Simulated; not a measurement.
## Band gap of WSi2N4/WSi2N4 (MoSi2N4 type multilayer) from density functionals to GW

Aim: the gap of WSi2N4/WSi2N4 (MoSi2N4 type multilayer) at several levels of theory on one structure, with the time that each takes.

Calculated with an electronic-structure code; density functionals, hybrids and G0W0, plane waves, PAW.

## (1) The starting structure

The cell holds 14 atoms: 2 W, 8 N and 4 Si. Its edges and angles: a = 2.885 Å, b = 2.885 Å, c = 56.300 Å, α = 90.0°, β = 90.0°, γ = 120.0°. It derives from N4Si2W1. Regions: layer 1 (WSi2N4), 7 atoms (1 W, 4 N and 2 Si); layer 2 (WSi2N4), 7 atoms (1 W, 4 N and 2 Si). Vacuum lies along c.

Structure file:

```xyz
14
Lattice="2.8846 0.0000 0.0000 -1.4423 2.4981 0.0000 0.0000 0.0000 56.3000" Properties=species:S:1:pos:R:3
W     0.0000    0.0000   23.3471
N     0.0000    1.6654   24.5880
N     0.0000    1.6654   22.1050
Si    0.0000    1.6654   26.3214
Si    0.0000    1.6654   20.3699
N     1.4423    0.8327   26.8170
N     1.4423    0.8327   19.8628
W     0.0000    0.0000   32.9529
N     1.4423    0.8327   34.1950
N     1.4423    0.8327   31.7120
Si    1.4423    0.8327   35.9301
Si    1.4423    0.8327   29.9786
N     0.0000    1.6654   36.4372
N     0.0000    1.6654   29.4830
```

The structure was relaxed with PBEsol-D3(BJ). At the settings of the band run the largest force is still 0.09 eV/Å. The runs that relaxed it are not among those shown. Spin-orbit coupling is left out unless a step names it. The Coulomb interaction is cut off across the vacuum.

The logs state that the PAW files were generated under PBE.

## (2) PBEsol on the 9×9×1 mesh

Levels along a band path and on the mesh show where this functional puts the band edges.

This step: DFT, PBEsol, plane waves, PAW; PAW set soft_1.

Input file input.yaml:

```yaml
crystal:
  lattice:
    - [2.8846045649, 0.0, 0.0]
    - [-1.4423022824, 2.4981408331, 0.0]
    - [0.0, 0.0, 56.3]
  atoms:
    - { symbol: W, position: [0.0, 0.0, 0.4146909965] }
    - { symbol: "N", position: [0.3333333333, 0.6666666667, 0.4367318954] }
    - { symbol: "N", position: [0.3333333333, 0.6666666667, 0.3926288742] }
    - { symbol: Si, position: [0.3333333333, 0.6666666667, 0.4675196504] }
    - { symbol: Si, position: [0.3333333333, 0.6666666667, 0.3618092431] }
    - { symbol: "N", position: [0.6666666667, 0.3333333333, 0.4763229535] }
    - { symbol: "N", position: [0.6666666667, 0.3333333333, 0.3528021674] }
    - { symbol: W, position: [0.0, 0.0, 0.5853090035] }
    - { symbol: "N", position: [0.6666666667, 0.3333333333, 0.6073711258] }
    - { symbol: "N", position: [0.6666666667, 0.3333333333, 0.5632681046] }
    - { symbol: Si, position: [0.6666666667, 0.3333333333, 0.6381907569] }
    - { symbol: Si, position: [0.6666666667, 0.3333333333, 0.5324803496] }
    - { symbol: "N", position: [0.3333333333, 0.6666666667, 0.6471978326] }
    - { symbol: "N", position: [0.3333333333, 0.6666666667, 0.5236770465] }
  periodic: [true, true, false]
kpoints:
  mp_grid: { grid: [9, 9, 1] }
  band_path:
    path:
      - [0, 0, 0]
      - [0.5, 0, 0]
      - [0.3333333333333, 0.3333333333333, 0]
      - [0, 0, 0]
    npoints: 10
hamiltonian:
  xc: pbesol
  pseudopotentials: { kind: paw, paw: { folder: soft_1 }, xc_functional: pbe }
scf:
  occupations: { method: fermi_dirac, width: 0.02 }
  n_extra_bands: 8
output:
  eigenvalues: true
  forces: true
  stress: true
  write_density: true
  write_potential: true
  elf: true
  volumetric_format: npy
```

Command:

```bash
$ dft run input.yaml --threads 2 --pin off --max-ram 92160MiB --backend cuda --events-out ev --progress --plain --runs-dir out --devices 1 --max-vram 13GiB
```

Numbers of over 12 decimals in the logs are rounded to 6 here.

Log:

```text
scf.n_extra_bands = 8 over 42 filled bands (N_el = 84.0): the run solves 50 bands
GPUs: using 1 of 1 available (devices: 1).
Engine: dft, x86_64-unknown-linux-gnu
Pseudopotentials: kind: paw
Pseudopotential: W, paw, valence charge 14, recommended cutoff 420 eV (normal), soft_1/W.paw
Pseudopotential: N, paw, valence charge 5, recommended cutoff 420 eV (normal), soft_1/N.paw
Pseudopotential: Si, paw, valence charge 4, recommended cutoff 420 eV (normal), soft_1/Si.paw
Functional definition: PBEsol
  exchange = pbesol_x
  correlation = pbesol_c
device memory: the entry about to start is reckoned to put 4.1 GiB on a device that reports 58.9 GiB free (of which the cap on the GPU budget leaves the run 13.0 GiB)
GPU FFT provider: cuFFT
GPU libraries: cuBLAS 13.8.2, cuFFT 12.4.0, cuSOLVER 12.3.4
Crystal: 14 atoms, lattice volume = 405.706 Å³
Basis set: ecut = 420 eV, 7917 PW (Γ), exchange–correlation on 40×40×768 points (8 copies of the dense FFT grid, shifted against one another)
Bands: 50, of which v1, the nominal top of the filled ones, is band 42 counted from 1 (41 counted from 0)
Symmetry: 12 space group operations
Space group: P-3m1 (ITA 164), of the structure as read, at distance tolerance 7.4e-5 Å
k-points: 12 of 81
Non-local potential: W, projectors of the file, l = 0: 3, l = 1: 2, l = 2: 2, l = 3: 1
Non-local potential: N, projectors of the file, l = 0: 2, l = 1: 2, l = 2: 1
Non-local potential: Si, projectors of the file, l = 0: 2, l = 1: 2, l = 2: 1
PAW form: soft (Blöchl's): semilocal exchange-correlation on the pseudo side does not see the compensation charge
PAW frozen core: W, regenerated for the run's functional, and the local potential with it (the file was generated under x = pbe(κ = 0.804, μ = 0.219515), c = pbe(β = 0.066725))
PAW frozen core: N, regenerated for the run's functional, and the local potential with it (the file was generated under x = pbe(κ = 0.804, μ = 0.219515), c = pbe(β = 0.066725))
PAW frozen core: Si, regenerated for the run's functional, and the local potential with it (the file was generated under x = pbe(κ = 0.804, μ = 0.219515), c = pbe(β = 0.066725))
PAW one-centre angular grid: W, 590 points (default); XC on 64 Gauss nodes
PAW one-centre angular grid: N, 110 points (default); XC on 64 Gauss nodes
PAW one-centre angular grid: Si, 110 points (default); XC on 64 Gauss nodes
Initial density: superposition of atomic densities (neutral atoms: chi_scale 0, normalization atom)
Initial wavefunctions: pseudopotential atomic-orbital guess
GPU buffer pool allocated for 153600 grid points (all kernels)
GPU transforms: local potential and band sums: pruned to the plane-wave sphere, on 20×20×384
Functional: x = pbesol(κ = 0.804, μ = 0.123457), c = pbesol(β = 0.046)
SCF iter   1: F=—  HF=-26058.046591 eV  |F-HF|=—  |Δ(HF+E_count)|=         —  Δρ=1.04e-1  dr2=4.72e1  ethr=3.10e-3  ⟨swp⟩=14.8  Hψ=4913  notcnv=0
preconditioner: auto → Resta (q_TF=auto, 2.098 Å⁻¹)  ε∞=2.4  [insulator: Δε(μ)=2.364 eV  Ē_g=13.001 eV  σ=0.020 eV  W_gap=1.00  n_scr=36 (ndim 8)  ℏωp=15.2 eV  f_vac=0.642  D(μ)=0.00/eV (n_scr^D=0)  ε∞_Penn≈2.4  vacuum switching on, ρ_ref=1.2e-2 e/Å³]
SCF iter   2: F=—  HF=-26045.524040 eV  |F-HF|=—  |Δ(HF+E_count)|=    1.25e1  Δρ=4.15e-2  dr2=7.21e0  ethr=3.10e-3  ⟨swp⟩=6.4  Hψ=2461  notcnv=0  defer=30
SCF iter   3: F=—  HF=-26044.296879 eV  |F-HF|=—  |Δ(HF+E_count)|=    1.23e0  Δρ=1.81e-2  dr2=8.89e-1  ethr=3.10e-3  ⟨swp⟩=4.9  Hψ=1546  notcnv=0  defer=29
SCF iter   4: F=—  HF=-26044.152316 eV  |F-HF|=—  |Δ(HF+E_count)|=   1.45e-1  Δρ=7.30e-3  dr2=1.50e-1  ethr=1.06e-3  ⟨swp⟩=3.6  Hψ=1146  notcnv=0  defer=29
SCF iter   5: F=—  HF=-26044.133947 eV  |F-HF|=—  |Δ(HF+E_count)|=   1.84e-2  Δρ=1.19e-3  dr2=9.43e-3  ethr=1.78e-4  ⟨swp⟩=3.8  Hψ=1422  notcnv=0  defer=29
SCF iter   6: F=—  HF=-26044.133700 eV  |F-HF|=—  |Δ(HF+E_count)|=   2.47e-4  Δρ=5.20e-4  dr2=1.19e-3  ethr=1.12e-5  ⟨swp⟩=4.9  Hψ=1549  notcnv=0  defer=29
SCF iter   7: F=—  HF=-26044.134090 eV  |F-HF|=—  |Δ(HF+E_count)|=   3.90e-4  Δρ=3.17e-4  dr2=1.57e-3  ethr=1.41e-6  ⟨swp⟩=3.7  Hψ=1490  notcnv=0  defer=29
SCF iter   8: F=—  HF=-26044.133999 eV  |F-HF|=—  |Δ(HF+E_count)|=   9.10e-5  Δρ=9.98e-5  dr2=7.31e-5  ethr=1.41e-6  ⟨swp⟩=2.8  Hψ=942  notcnv=0  defer=29
SCF iter   9: F=—  HF=-26044.134355 eV  |F-HF|=—  |Δ(HF+E_count)|=   3.56e-4  Δρ=4.16e-5  dr2=1.39e-5  ethr=8.70e-8  ⟨swp⟩=3.4  Hψ=1461  notcnv=0  defer=29
SCF iter  10: F=—  HF=-26044.134354 eV  |F-HF|=—  |Δ(HF+E_count)|=   1.13e-6  Δρ=1.15e-5  dr2=7.52e-7  ethr=1.66e-8  ⟨swp⟩=3.2  Hψ=1109  notcnv=0  defer=29
SCF iter  11: F=—  HF=-26044.134354 eV  |F-HF|=—  |Δ(HF+E_count)|=   2.49e-7  Δρ=5.59e-6  dr2=1.71e-7  ethr=8.95e-10  ⟨swp⟩=3.6  Hψ=1539  notcnv=0  defer=29
SCF iter  12: F=-26044.134354 eV  HF=-26044.134354 eV  |F-HF|=5.95e-9  |Δ(HF+E_count)|=   2.58e-9  Δρ=1.76e-6  dr2=1.39e-8  ethr=1.19e-10  ⟨swp⟩=34.8  Hψ=8792  notcnv=0
SCF 1 converged in 12 iterations: F = -26044.134354 eV  dr2 = 1.39e-8
[...]
device memory: the entry about to start is reckoned to put 2.9 GiB on a device that reports 57.0 GiB free (of which the cap on the GPU budget leaves the run 13.0 GiB)
NSCF: frozen V_eff on 31 k-points
WARN: The output density's exchange-correlation potential varies sharply where the density is thin. Do not read a vacuum level from v_tot or v_xc, or from such a field of the output density. On a cell that repeats whose density bears no net charge and no dipole along the vacuum's axis use v_es (v_loc + v_h of the components); under efield.dipole_correction with no amplitude use v_es + v_field, which holds any externa [...]
SCF converged after 12 iterations
Free energy (F): -26044.134354 eV
Harris-Foulkes:  -26044.134354 eV  (|F-HF|=5.95e-9)
Internal energy: -26044.134354 eV  (E = F + TS)
E sigma→0 (E₀):  -26044.134354 eV
Fermi energy:    -4.107343 eV
--- Per-component energies (eV) ---
  E_band       = -1731.825812
  E_kinetic    = 2077.181014
  E_local      = -709009.127951  (includes V_loc(G=0)·N_el)
  E_nonlocal   = 320.493022
  E_hartree    = 353324.039401
  E_xc         = -1237.963829
  E_vxc        = -1268.183880  (∫ρ·V_xc dr)
  E_paw        = -19881.978442  (= ΣΔE_a)
  E_vpaw       = -500.278476  (= ΣTr[D̂ρ^β])
  E_aug_tail   = 0.007248  (compensation charges beyond the density's cutoff)
  E_ewald      = 348362.420434
  E_core_change = 0.794749  (= ΣΔE_core)
  E_smearing   = -0.000000  (= −TS)
  E_closure    = -0.000000  (closes the sum)
  Σ components = -26044.134354   (vs F -26044.134354, Δ=0.00e0)
--- Forces (eV/Å), atoms counted from 1 ---
  atom   1  W     -0.00000000     0.00000000    -0.03937320
  atom   2  N      0.00000000    -0.00000000     0.00435296
  atom   3  N      0.00000000    -0.00000000    -0.02137502
  atom   4  Si     0.00000000    -0.00000000    -0.00314964
  atom   5  Si     0.00000000    -0.00000000    -0.08714666
  atom   6  N     -0.00000000     0.00000000     0.00338951
  atom   7  N     -0.00000000     0.00000000    -0.03735544
  atom   8  W      0.00000000    -0.00000000     0.03937320
  atom   9  N     -0.00000000     0.00000000     0.02137502
  atom  10  N     -0.00000000     0.00000000    -0.00435296
  atom  11  Si    -0.00000000     0.00000000     0.08714666
  atom  12  Si    -0.00000000     0.00000000     0.00314964
  atom  13  N      0.00000000    -0.00000000     0.03735544
  atom  14  N      0.00000000    -0.00000000    -0.00338951
  max |Σ_I F_I| component: 1.30e-16 eV/Å
--- 2D stress c σ (N/m, compression-positive) ---
        7.410021      -0.000000       0.000000
       -0.000000       7.410021       0.000000
        0.000000       0.000000       0.000000
  P = ½ c Tr σ = 7.4100 N/m
--- Band table (eV; the first three rows and the last of 12) ---
  k-point 0: bands = [... 38 lower, -8.0569, -7.3993, -5.2073, -5.0867, -2.2200, -2.2200, -2.2183, -2.2183, ... 4 higher]
  k-point 1: bands = [... 38 lower, -7.7984, -7.3802, -5.4847, -5.4360, -2.4482, -2.3525, -2.2161, -2.2154, ... 4 higher]
  k-point 2: bands = [... 38 lower, -7.9379, -7.4719, -6.2976, -6.2760, -2.2936, -2.1762, -2.1186, -2.1164, ... 4 higher]
  k-point 11: bands = [... 38 lower, -7.7937, -7.7937, -5.5334, -5.5334, -3.1017, -3.0988, -0.3760, -0.3760, ... 4 higher]
```

The job ended after 9.9 s (1 × NVIDIA H100 80GB HBM3 (shared by 6 runs) with 2 threads of AMD EPYC 7R13 (Zen 3), shared host; peak memory 1.1 GiB; 10 s of CPU time).

Numbers from this step:

```
filled bands                    : 42
gap                             : 1.985 eV
valence top at                  : Γ
conduction bottom at            : K
least direct gap                : 2.432 eV
cell height                     : 56.3 Å
thickness between outer atoms   : 16.57 Å
ionisation potential (top face) : 5.086 eV
electron affinity (top face)    : 3.101 eV
```

Over mesh and path the gap is 1.985 eV, from k = Γ to k = (0.333, 0.333, 0.000). The least direct gap found is 2.432 eV, at k = (0.333, 0.333, 0.000). The program's warnings for this run: xc potential rough in thin density.

## (3) PBEsol+SOC on the 9×9×1 mesh

This run has two-component orbitals with spin-orbit coupling.

This step: DFT, PBEsol with spin-orbit coupling, plane waves, PAW; PAW set soft_1.

input.yaml: that of step 2 with these lines changed.

```diff
@@ -24,14 +24,13 @@
   band_path:
-    path:
-      - [0, 0, 0]
-      - [0.5, 0, 0]
-      - [0.3333333333333, 0.3333333333333, 0]
-      - [0, 0, 0]
-    npoints: 10
+    path: [[0.0, 0.0, 0.0], [0.5, 0.0, 0.0], [0.3333333333, 0.3333333333, 0.0]]
+    npoints: 1
 hamiltonian:
   xc: pbesol
-  pseudopotentials: { kind: paw, paw: { folder: soft_1 }, xc_functional: pbe }
+  pseudopotentials: { kind: paw_fr, paw: { folder: soft_1 }, xc_functional: pbe }
 scf:
-  occupations: { method: fermi_dirac, width: 0.02 }
-  n_extra_bands: 8
+  occupations: { method: fixed }
+  n_extra_bands: 16
+magnetization:
+  noncollinear: true
+  spin_orbit: true
 output:
```

Log:

```text
[...]
GPUs: using 1 of 1 available (devices: 1).
[...]
non-collinear run that drives no moment, with spin-orbit: no starting moment large enough to seed its density (crystal.atoms[].spin), no starting occupations that ask for one, no magnetisation constraint and no magnetic field, so the semilocal B_xc is pinned to zero
[...]
GPU FFT provider: cuFFT
GPU libraries: cuBLAS 13.8.2, cuFFT 12.4.0, cuSOLVER 12.3.4
Crystal: 14 atoms, lattice volume = 405.706 Å³
Basis set: ecut = 420 eV, 7917 PW (Γ), exchange–correlation on 40×40×768 points (8 copies of the dense FFT grid, shifted against one another)
Bands: 100, of which v1, the nominal top of the filled ones, is band 84 counted from 1 (83 counted from 0)
Symmetry: 12 space group operations + 12 with time reversal
[...]
k-points: 12 of 81
[...]
atom  12  Si     0.00000000     0.00000000     0.00632288
  atom  13  N      0.00000000    -0.00000000     0.03787542
  atom  14  N      0.00000000    -0.00000000    -0.00401039
  max |Σ_I F_I| component: 4.16e-17 eV/Å
--- 2D stress c σ (N/m, compression-positive) ---
        7.212388      -0.000000       0.000000
       -0.000000       7.212388       0.000000
        0.000000       0.000000       0.000000
  P = ½ c Tr σ = 7.2124 N/m
--- Band table (eV; the first three rows and the last of 12) ---
  k-point 0: bands = [... 80 lower, -5.2068, -5.2068, -5.0873, -5.0873, -2.4034, -2.4034, -2.4019, -2.4019, ... 12 higher]
  k-point 1: bands = [... 80 lower, -5.4810, -5.4810, -5.4327, -5.4327, -2.5405, -2.5405, -2.4708, -2.4708, ... 12 higher]
  k-point 2: bands = [... 80 lower, -6.2860, -6.2860, -6.2651, -6.2651, -2.3966, -2.3966, -2.3220, -2.3220, ... 12 higher]
  k-point 11: bands = [... 80 lower, -5.7262, -5.7262, -5.3268, -5.3268, -3.1140, -3.1140, -3.1059, -3.1059, ... 12 higher]
  ° read free of the cell's end (the report's vacuum.weakly_bound_levels)
[key lines of the parts left out:]
SCF converged after 12 iterations
Magnetization: |M| = 0.0000 μB,  M = (+0.0000, +0.0000, +0.0000) μB
Free energy (F): -26092.396313 eV
Fermi energy:    -5.087253 eV
```

Elapsed: 13 s, on 1 × NVIDIA H100 80GB HBM3 (shared by 6 runs) with 2 threads; peak memory 1.4 GiB.

Numbers from this step:

| Property | Result |
| --- | --- |
| gap | 1.973 eV |
| valence top at | Γ |
| conduction bottom at | K |
| least direct gap | 2.213 eV |
| cell height | 56.3 Å |
| thickness between outer atoms | 16.57 Å |
| ionisation potential (top face) | 5.087 eV |
| electron affinity (top face) | 3.114 eV |

Over mesh and listed points the gap is 1.973 eV, from k = Γ to k = (0.333, 0.333, 0.000). The least direct gap found is 2.213 eV, at k = (0.333, 0.333, 0.000). PBEsol+SOC against PBEsol: 1.973 − 1.985 = −0.012 eV, with the same mesh, set of files (read in its fully relativistic form for the spin-orbit run) and cutoff, and both edges at the same k points. The spin-orbit run sees mesh and listed points alone, so its gap is an upper bound: the coupling can move an edge off these points, and the change over the zone, its sign included where it is small, is not known. The program's warnings for this run: xc potential rough in thin density.

## (4) HSE06 on the 9×9×1 mesh

HSE06 mixes in a quarter of exact exchange at short range.

This step: DFT, HSE06, plane waves, PAW; PAW set soft_1.

input.yaml: that of step 3 with these lines changed.

```diff
@@ -27,17 +27,8 @@
 hamiltonian:
-  xc: pbesol
-  pseudopotentials: { kind: paw_fr, paw: { folder: soft_1 }, xc_functional: pbe }
+  xc: hse06
+  pseudopotentials: { kind: paw, paw: { folder: soft_1 } }
 scf:
   occupations: { method: fixed }
-  n_extra_bands: 16
-magnetization:
-  noncollinear: true
-  spin_orbit: true
+  n_extra_bands: 8
 output:
   eigenvalues: true
-  forces: true
-  stress: true
-  write_density: true
-  write_potential: true
-  elf: true
-  volumetric_format: npy
```

Log:

```text
[...]
GPUs: using 1 of 1 available (devices: 1).
[...]
davidson cushion auto → on  (no smearing: the cushion is to keep the highest requested band from converging to the state above it; pin scf.eigensolver.cushion to override)
[...]
GPU FFT provider: cuFFT
GPU libraries: cuBLAS 13.8.2, cuFFT 12.4.0, cuSOLVER 12.3.4
Crystal: 14 atoms, lattice volume = 405.706 Å³
Basis set: ecut = 420 eV, 7917 PW (Γ)
[...]
k-point 0: bands = [... 38 lower, -8.8553, -8.2837, -5.6201, -5.5095, -1.8010, -1.8010, -1.7994, -1.7994, ... 4 higher]
  k-point 1: bands = [... 38 lower, -8.6694, -8.2687, -5.9493, -5.9028, -2.0120, -1.9246, -1.8002, -1.7995, ... 4 higher]
  k-point 2: bands = [... 38 lower, -8.8375, -8.3688, -6.8314, -6.8126, -1.8612, -1.7505, -1.6959, -1.6936, ... 4 higher]
  k-point 11: bands = [... 38 lower, -8.7262, -8.7262, -5.9449, -5.9449, -2.9255, -2.9234, 0.2586, 0.2586, ... 4 higher]
  the weakly bound empty levels are not read free of the cell's end (exact_exchange)
[key lines of the parts left out:]
Free energy (F): -26403.589089 eV
Fermi energy:    -5.509509 eV
```

Run time: 90 s. Hardware: 1 × NVIDIA H100 80GB HBM3 (shared by 6 runs) with 2 threads; peak memory 2.5 GiB; 2.1 min of CPU time.

This step gave:

| Quantity | Value |
| --- | --- |
| gap | 2.584 eV |
| valence top at | Γ |
| conduction bottom at | K |
| least direct gap | 3.019 eV |
| ionisation potential (top face) | 5.509 eV |
| electron affinity (top face) | 2.925 eV |
| exact-exchange fraction | 0.25 |

Over mesh and listed points the gap is 2.584 eV, from k = Γ to k = (0.333, 0.333, 0.000). The least direct gap found is 3.019 eV, at k = (0.333, 0.333, 0.000). HSE06 against PBEsol: 2.584 − 1.985 = +0.599 eV, with the same mesh, files and cutoff, and both edges at the same k points.

(Part 1 of 2 ends here.)

[Paths, hosts, dates, memory and timing lines, banners, echoed tables and standing remarks are left out of the program output.]

[Logs are printed without paths, hosts, clocks, repeated set-up lines and the standing remarks that a program may print on its own settings, such as how far it seeks lower states.]

[Runs of the session that timed out or met a known fault of the program may be left out.]

[Cells called generated may have been cut or substituted from an entry of the Crystallography Open Database or the Materials Project.]

[Hosts, paths, dates, database ids (printed as entryN), source tags and the programs' standing remarks are cut or masked in the printed files.]
